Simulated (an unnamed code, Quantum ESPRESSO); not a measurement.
# 2H-MoSSe, 1 layer in an electric field, part 4 of 6

Aim: how 2H-MoSSe, 1 layer screens a field along its normal, and what the field does to its bands.

Quantum ESPRESSO 7.5; plane-wave DFT, LDA, GBRV ultrasoft pseudopotentials; geometry and cross-check by the unnamed code with PAW datasets.

So far. Step 6 (SCF with pw.x: field 0.1 V/Å): The dipole goes from -0.0363 to -0.0093 e Å, 0.2700 e Å per V/Å. Step 7 (Potential by pp.x): The slope in the vacuum is 0.100 eV/Å for an applied 0.10 V/Å, as it should be.

### 8. SCF with pw.x: field 0.2 V/Å

f2.in reads:

```
&control
  prefix = 'f2'
  outdir = './out'
  pseudo_dir = './pseudo'
  calculation = 'scf'
  tprnfor = .true.
  tefield = .true.
  dipfield = .true.
/
&system
  ibrav = 0
  nat = 3
  ntyp = 3
  ecutwfc = 40
  ecutrho = 200
  occupations = 'smearing'
  smearing = 'fd'
  degauss = 0.004
  edir = 3
  emaxpos = 0.97
  eopreg = 0.04
  eamp = 0.00388938
/
&electrons
  conv_thr = 1e-09
  mixing_beta = 0.4
  electron_maxstep = 120
  mixing_mode = 'plain'
  startingpot = 'file'
/
ATOMIC_SPECIES
  Se  78.9710  se_lda_v1.uspp.F.UPF
  Mo  95.9500  mo_lda_v1.uspp.F.UPF
  S   32.0600  s_lda_v1.4.uspp.F.UPF
CELL_PARAMETERS angstrom
  3.25131472857759 0.00000000000000 -0.00000000000000
  -1.62565736428879 2.81572115064670 0.00000000000000
  -0.00000000000000 -0.00000000000000 20.39307137820000
ATOMIC_POSITIONS crystal
  Se  0.333333333333 0.666666666667 0.421149316812
  Mo  0.000000000000 -0.000000000000 0.504701046526
  S   0.333333333333 0.666666666667 0.579636293161
K_POINTS automatic
  12 12 1 0 0 0
```

Launch:

```sh
cp -r out/f0.save out/f2.save
OMP_NUM_THREADS=1 mpirun -n 4 pw.x -nk 4 -in f2.in > f2.out
```

The log of the run:

```text
[banner, memory and clock lines left out]
Program PWSCF v.7.5 starts
[...]
number of electrons       =        26.00
     number of Kohn-Sham states=           17
     kinetic-energy cutoff     =      40.0000  Ry
     charge density cutoff     =     200.0000  Ry
[...]
number of k points=    74  Fermi-Dirac smearing, width (Ry)=  0.0040
[...]
Dense  grid:    60107 G-vectors     FFT dimensions: (  27,  27, 180)
[...]
The initial density is read from file :
[...]
negative rho (up, down):  3.114E-03 0.000E+00
[...]
Starting wfcs are   21 randomized atomic wfcs
[...]
negative rho (up, down):  3.108E-03 0.000E+00
[...]
estimated scf accuracy    <       0.03917023 Ry
[...]
negative rho (up, down):  3.115E-03 0.000E+00
[...]
estimated scf accuracy    <       0.51676114 Ry
[...]
negative rho (up, down):  3.111E-03 0.000E+00
[...]
estimated scf accuracy    <       0.00110401 Ry
[...]
negative rho (up, down):  3.111E-03 0.000E+00
[...]
estimated scf accuracy    <       0.00001717 Ry
[...]
negative rho (up, down):  3.111E-03 0.000E+00
[...]
estimated scf accuracy    <       0.00000562 Ry
[...]
negative rho (up, down):  3.112E-03 0.000E+00
[...]
estimated scf accuracy    <       0.00000047 Ry
[...]
negative rho (up, down):  3.112E-03 0.000E+00
[...]
estimated scf accuracy    <       0.00000003 Ry
[...]
negative rho (up, down):  3.111E-03 0.000E+00
[...]
estimated scf accuracy    <          7.2E-09 Ry
[...]
negative rho (up, down):  3.111E-03 0.000E+00
[...]
estimated scf accuracy    <          1.9E-09 Ry
[...]
negative rho (up, down):  3.111E-03 0.000E+00
[...]
Computed dipole along edir(3) :
        Dipole                0.0336 Ry au,          0.0854 Debye
        Dipole field          0.0003 Ry au,
        E field amplitude [Ha a.u.]:  3.8894E-03
        Potential amp.        0.2630 Ry
        Total length         36.9958 bohr
[...]
the Fermi energy is    -0.2162 ev
!    total energy              =    -206.95078742 Ry
     estimated scf accuracy    <          4.2E-11 Ry
     smearing contrib. (-TS)   =      -0.00000001 Ry
     internal energy E=F+TS    =    -206.95078741 Ry
[...]
one-electron contribution =   -1088.73304191 Ry
     hartree contribution      =     544.85506967 Ry
     xc contribution           =     -56.92953650 Ry
     ewald contribution        =     393.85697151 Ry
     electric field correction =      -0.00025018 Ry
     convergence has been achieved in  10 iterations
     negative rho (up, down):  3.111E-03 0.000E+00
[...]
Total force =     0.034361     Total SCF correction =     0.000024
[...]
```

This step gave:

| Item | Value |
| --- | --- |
| free energy | -2815.7089 eV |
| Fermi energy | -0.2162 eV |
| dipole along the normal | 0.01778 e·Å |
| valence top, on the run's zero | -1.002 eV |
| conduction bottom, on the run's zero | 0.5291 eV |
| gap by band count | 1.532 eV |

The dipole goes from -0.0363 to 0.0178 e Å, 0.2703 e Å per V/Å.

### 9. Electrostatic potential

f2.pot.in reads:

```
&inputpp
  prefix = 'f2'
  outdir = './out'
  filplot = 'f2.pot.dat'
  plot_num = 11
/
```

Launch:

```sh
OMP_NUM_THREADS=1 mpirun -n 4 pp.x -in f2.pot.in > f2.pot.out
```

Read from the output:

```
slope of the potential above                                          : 0.2000 eV/Å
upper vacuum line continued to the top atoms, over the valence top    : 6.050 eV
slope of the potential below                                          : 0.2000 eV/Å
lower vacuum line continued to the bottom atoms, over the valence top : 5.755 eV
```

The slope in the vacuum is 0.200 eV/Å for an applied 0.20 V/Å, as it should be.

### 10. Band structure: field 0.2 V/Å

f2.bands.in reads:

```
&control
  prefix = 'f2.bands'
  outdir = './out'
  pseudo_dir = './pseudo'
  calculation = 'bands'
  tefield = .true.
  dipfield = .true.
/
&system
  ibrav = 0
  nat = 3
  ntyp = 3
  ecutwfc = 40
  ecutrho = 200
  occupations = 'smearing'
  smearing = 'fd'
  degauss = 0.004
  edir = 3
  emaxpos = 0.97
  eopreg = 0.04
  eamp = 0.00388938
  nbnd = 19
/
&electrons
  conv_thr = 1e-07
  mixing_beta = 0.4
  electron_maxstep = 120
  mixing_mode = 'local-TF'
/
ATOMIC_SPECIES
  Se  78.9710  se_lda_v1.uspp.F.UPF
  Mo  95.9500  mo_lda_v1.uspp.F.UPF
  S   32.0600  s_lda_v1.4.uspp.F.UPF
CELL_PARAMETERS angstrom
  3.25131472857759 0.00000000000000 -0.00000000000000
  -1.62565736428879 2.81572115064670 0.00000000000000
  -0.00000000000000 -0.00000000000000 20.39307137820000
ATOMIC_POSITIONS crystal
  Se  0.333333333333 0.666666666667 0.421149316812
  Mo  0.000000000000 -0.000000000000 0.504701046526
  S   0.333333333333 0.666666666667 0.579636293161
K_POINTS crystal_b
4
  0.0000000000 0.0000000000 0.0000000000 14
  0.5000000000 0.0000000000 0.0000000000 14
  0.3333333333 0.3333333333 0.0000000000 14
  0.0000000000 0.0000000000 0.0000000000 1
```

Launch:

```sh
cp -r out/f2.save out/f2.bands.save
cp out/f2.xml out/f2.bands.xml
OMP_NUM_THREADS=1 mpirun -n 4 pw.x -nk 4 -in f2.bands.in > f2.bands.out
```

The log of the run:

```text
[banner, memory and clock lines left out]
Program PWSCF v.7.5 starts
[citation notice left out]

[...]
bravais-lattice index     =            0
     lattice parameter (alat)  =       6.1441  a.u.
     unit-cell volume          =    1259.8763 (a.u.)^3
     number of atoms/cell      =            3
     number of atomic types    =            3
     number of electrons       =        26.00
     number of Kohn-Sham states=           19
     kinetic-energy cutoff     =      40.0000  Ry
     charge density cutoff     =     200.0000  Ry
     Exchange-correlation=  SLA  PZ   NOGX NOGC
                           (   1   1   0   0   0   0   0)

[...]
PseudoPot. # 1 for Se read from file:
     ./pseudo/se_lda_v1.uspp.F.UPF
     Pseudo is Ultrasoft + core correction, Zval =  6.0
     Generated by new atomic code, or converted to UPF format
     Using radial grid of  877 points,  6 beta functions with:
                l(1) =   0
                l(2) =   0
                l(3) =   1
                l(4) =   1
                l(5) =   2
                l(6) =   2
     Q(r) pseudized with  8 coefficients,  rinner =    1.300   1.300   1.300
                                                       1.300   1.300

     PseudoPot. # 2 for Mo read from file:
     ./pseudo/mo_lda_v1.uspp.F.UPF
     Pseudo is Ultrasoft + core correction, Zval = 14.0
     Generated by new atomic code, or converted to UPF format
     Using radial grid of  889 points,  6 beta functions with:
                l(1) =   0
                l(2) =   0
                l(3) =   1
                l(4) =   1
                l(5) =   2
                l(6) =   2
     Q(r) pseudized with  6 coefficients,  rinner =    1.000   1.000   1.000
                                                       1.000   1.000

     PseudoPot. # 3 for S  read from file:
     ./pseudo/s_lda_v1.4.uspp.F.UPF
     Pseudo is Ultrasoft + core correction, Zval =  6.0
     Generated by new atomic code, or converted to UPF format
     Using radial grid of  907 points,  6 beta functions with:
                l(1) =   0
                l(2) =   0
                l(3) =   1
                l(4) =   1
                l(5) =   2
                l(6) =   2
     Q(r) pseudized with  8 coefficients,  rinner =    1.300   1.300   1.300
                                                       1.300   1.300

     atomic species   valence    mass     pseudopotential
     Se                6.00    78.97100     Se( 1.00)
     Mo               14.00    95.95000     Mo( 1.00)
     S                 6.00    32.06000     S ( 1.00)

     No symmetry found

[...]
number of k points=    43  Fermi-Dirac smearing, width (Ry)=  0.0040
[...]
Dense  grid:    60107 G-vectors     FFT dimensions: (  27,  27, 180)

     Smooth grid:    43295 G-vectors     FFT dimensions: (  25,  25, 160)

     The potential is recalculated from file :
     ./out/f2.bands.save/charge-density

     negative rho (up, down):  3.111E-03 0.000E+00

     Adding external electric field

     Computed dipole along edir(3) :
        Dipole                0.0336 Ry au,          0.0854 Debye
        Dipole field          0.0003 Ry au,

        E field amplitude [Ha a.u.]:  3.8894E-03
        Potential amp.        0.2630 Ry
        Total length         36.9958 bohr

     Starting wfcs are   21 randomized atomic wfcs

     Band Structure Calculation
     Davidson diagonalization with overlap

     ethr =  3.85E-10,  avg # of iterations = 69.7

     End of band structure calculation

          k = 0.0000 0.0000 0.0000 (  5405 PWs)   bands (ev):

   -61.7077 -35.9064 -35.7116 -35.7116 -15.2166 -13.8513  -6.4634  -3.4596
    -3.4596  -2.9164  -2.2147  -2.2147  -1.0025   1.7949   1.7949   2.1009
     2.1009   3.1294   3.9905

          k = 0.0357 0.0206 0.0000 (  5393 PWs)   bands (ev):

   -61.7073 -35.9056 -35.7155 -35.7125 -15.1987 -13.8423  -6.4416  -3.5134
    -3.4444  -2.9614  -2.2416  -2.1882  -1.0071   1.7536   1.8228   2.0117
     2.0783   3.1595   4.0335

[...]
```

Band numbers count within the set of bands kept for display. The electronic bands at the labelled points (eV, zero at the highest filled level of the SCF mesh; v1 is the highest filled band, c1 the lowest empty one):

```
  point     v4     v3     v2     v1    c1    c2    c3    c4
      Γ  -1.91  -1.21  -1.21   0.00  2.80  2.80  3.10  3.10
halfway  -2.38  -1.46  -1.40  -0.64  1.88  2.31  2.78  3.71
      M  -2.96  -1.86  -0.76  -0.61  2.05  2.46  3.61  4.15
halfway  -3.03  -2.29  -1.84  -0.27  1.94  2.75  3.29  4.08
      K  -3.43  -2.88  -2.07  -0.04  1.53  2.79  3.28  4.55
halfway  -3.01  -1.79  -1.15  -0.59  1.68  2.27  2.58  3.99
      Γ  -1.91  -1.21  -1.21   0.00  2.80  2.80  3.10  3.10
```

Upper empty bands that drop with the field can be states of the vacuum, held by the sawtooth; they depend on the cell's width.

Along this path the valence top lies at Γ and the conduction bottom at K. The valence levels at Γ and K lie only 0.04 eV apart, so strain, functional or spin-orbit coupling can change their order; in real monolayers of this family spin-orbit coupling lifts K.

### 11. Self-consistent run: field -0.2 V/Å

f3.in, as its differences from the input of step 8:

```diff
@@ -1,3 +1,3 @@
 &control
-  prefix = 'f2'
+  prefix = 'f3'
   outdir = './out'
@@ -21,3 +21,3 @@
   eopreg = 0.04
-  eamp = 0.00388938
+  eamp = -0.00388938
 /
```

Launch:

```sh
cp -r out/f0.save out/f3.save
OMP_NUM_THREADS=1 mpirun -n 4 pw.x -nk 4 -in f3.in > f3.out
```

The log of the run:

```text
[banner, memory and clock lines left out]
Program PWSCF v.7.5 starts
[...]
number of electrons       =        26.00
     number of Kohn-Sham states=           17
     kinetic-energy cutoff     =      40.0000  Ry
     charge density cutoff     =     200.0000  Ry
[...]
number of k points=    74  Fermi-Dirac smearing, width (Ry)=  0.0040
[...]
Dense  grid:    60107 G-vectors     FFT dimensions: (  27,  27, 180)
[...]
The initial density is read from file :
[...]
negative rho (up, down):  3.114E-03 0.000E+00
[...]
Starting wfcs are   21 randomized atomic wfcs
[...]
negative rho (up, down):  3.107E-03 0.000E+00
[...]
estimated scf accuracy    <       0.03889482 Ry
[...]
negative rho (up, down):  3.105E-03 0.000E+00
[...]
estimated scf accuracy    <       0.49896378 Ry
[...]
negative rho (up, down):  3.107E-03 0.000E+00
[...]
estimated scf accuracy    <       0.00037213 Ry
[...]
negative rho (up, down):  3.109E-03 0.000E+00
[...]
estimated scf accuracy    <       0.00011579 Ry
[...]
negative rho (up, down):  3.110E-03 0.000E+00
[...]
estimated scf accuracy    <       0.00000435 Ry
[...]
negative rho (up, down):  3.111E-03 0.000E+00
[...]
estimated scf accuracy    <       0.00000137 Ry
[...]
negative rho (up, down):  3.111E-03 0.000E+00
[...]
estimated scf accuracy    <       0.00000060 Ry
[...]
negative rho (up, down):  3.111E-03 0.000E+00
[...]
estimated scf accuracy    <          7.5E-09 Ry
[...]
negative rho (up, down):  3.111E-03 0.000E+00
[...]
estimated scf accuracy    <       0.00000003 Ry
[...]
negative rho (up, down):  3.111E-03 0.000E+00
[...]
estimated scf accuracy    <          6.0E-09 Ry
[...]
negative rho (up, down):  3.112E-03 0.000E+00
[...]
Computed dipole along edir(3) :
        Dipole               -0.1708 Ry au,         -0.4342 Debye
        Dipole field         -0.0017 Ry au,
        E field amplitude [Ha a.u.]: -3.8894E-03
        Potential amp.       -0.1617 Ry
        Total length         36.9958 bohr
[...]
the Fermi energy is    -0.2664 ev
!    total energy              =    -206.95185541 Ry
     estimated scf accuracy    <          2.8E-10 Ry
     smearing contrib. (-TS)   =      -0.00000000 Ry
     internal energy E=F+TS    =    -206.95185540 Ry
[...]
one-electron contribution =   -1088.79935362 Ry
     hartree contribution      =     544.92162162 Ry
     xc contribution           =     -56.93005713 Ry
     ewald contribution        =     393.85697151 Ry
     electric field correction =      -0.00103779 Ry
     convergence has been achieved in  11 iterations
     negative rho (up, down):  3.112E-03 0.000E+00
[...]
Total force =     0.034176     Total SCF correction =     0.000117
[...]
```

Numbers from this step:

| Item | Value |
| --- | --- |
| free energy | -2815.7234 eV |
| Fermi energy | -0.2664 eV |
| dipole along the normal | -0.09040 e·Å |
| valence top, on the run's zero | -1.075 eV |
| conduction bottom, on the run's zero | 0.4884 eV |
| gap by band count | 1.563 eV |

The dipole goes from -0.0363 to -0.0904 e Å, 0.2705 e Å per V/Å.

### 12. Potential by pp.x

f3.pot.in reads:

```
&inputpp
  prefix = 'f3'
  outdir = './out'
  filplot = 'f3.pot.dat'
  plot_num = 11
/
```

Launch:

```sh
OMP_NUM_THREADS=1 mpirun -n 4 pp.x -in f3.pot.in > f3.pot.out
```

This step gave:

```
slope of the potential above                                          : -0.2000 eV/Å
upper vacuum line continued to the top atoms, over the valence top    : 6.475 eV
slope of the potential below                                          : -0.2000 eV/Å
lower vacuum line continued to the bottom atoms, over the valence top : 5.335 eV
```

The slope in the vacuum is -0.200 eV/Å for an applied -0.20 V/Å, as it should be.

Each curve counts from the valence top of its own run.

The potential energy (potential at 0 V/Å) oscillates, so the rows of the table below give means over windows of 1 Å about each position, cut where the curve ends. Its maxima inside the range that stand out by 2 % of the span (Å: eV): 9.4: -4.38, 11.1: -5.63. Its minima: 8.6: -16.8, 10.3: -25.4, 11.8: -12.6.

The runs together. The potential energy by z; means over each step:

```
z (Å)  potential at 0 V/Å (eV)  potential at 0.1 V/Å (eV)  potential at 0.2 V/Å (eV)  potential at -0.2 V/Å (eV)
    0                     5.58                       4.93                       4.29                        6.88
    1                     5.54                       4.89                       4.24                        6.85
    2                     5.54                       4.99                       4.44                        6.65
    3                     5.54                       5.09                       4.64                        6.45
    4                     5.54                       5.19                       4.84                        6.25
    5                     5.54                       5.29                       5.04                        6.05
    6                     5.51                       5.35                       5.20                        5.82
    7                     4.85                       4.78                       4.71                        4.99
    8                    -5.15                      -5.18                      -5.20                       -5.11
    9                    -10.5                      -10.5                      -10.6                       -10.5
   10                    -17.6                      -17.6                      -17.6                       -17.5
   11                    -10.6                      -10.6                      -10.6                       -10.6
   12                    -8.40                      -8.40                      -8.40                       -8.41
   13                     4.45                       4.49                       4.52                        4.38
   14                     6.18                       6.30                       6.41                        5.95
   15                     6.26                       6.47                       6.68                        5.83
   16                     6.26                       6.57                       6.89                        5.64
   17                     6.26                       6.67                       7.09                        5.44
   18                     6.26                       6.77                       7.29                        5.24
   19                     6.26                       6.87                       7.49                        5.04
   20                     6.12                       6.52                       6.93                        5.31
```

(Continued in part 5 of 6.)

[Logs are printed without paths, hosts, clocks, repeated set-up lines and the standing remarks that a program may print on its own settings, such as how far it seeks lower states.]

[Hosts, paths, dates, database ids (printed as entryN), source tags and the programs' standing remarks are cut or masked in the printed files.]

[Maps of the electrostatic potential energy from the unnamed code leave out the sawtooth potential of an applied field or a dipole correction, so their vacuum need not be flat; planar profiles and work functions include it.]
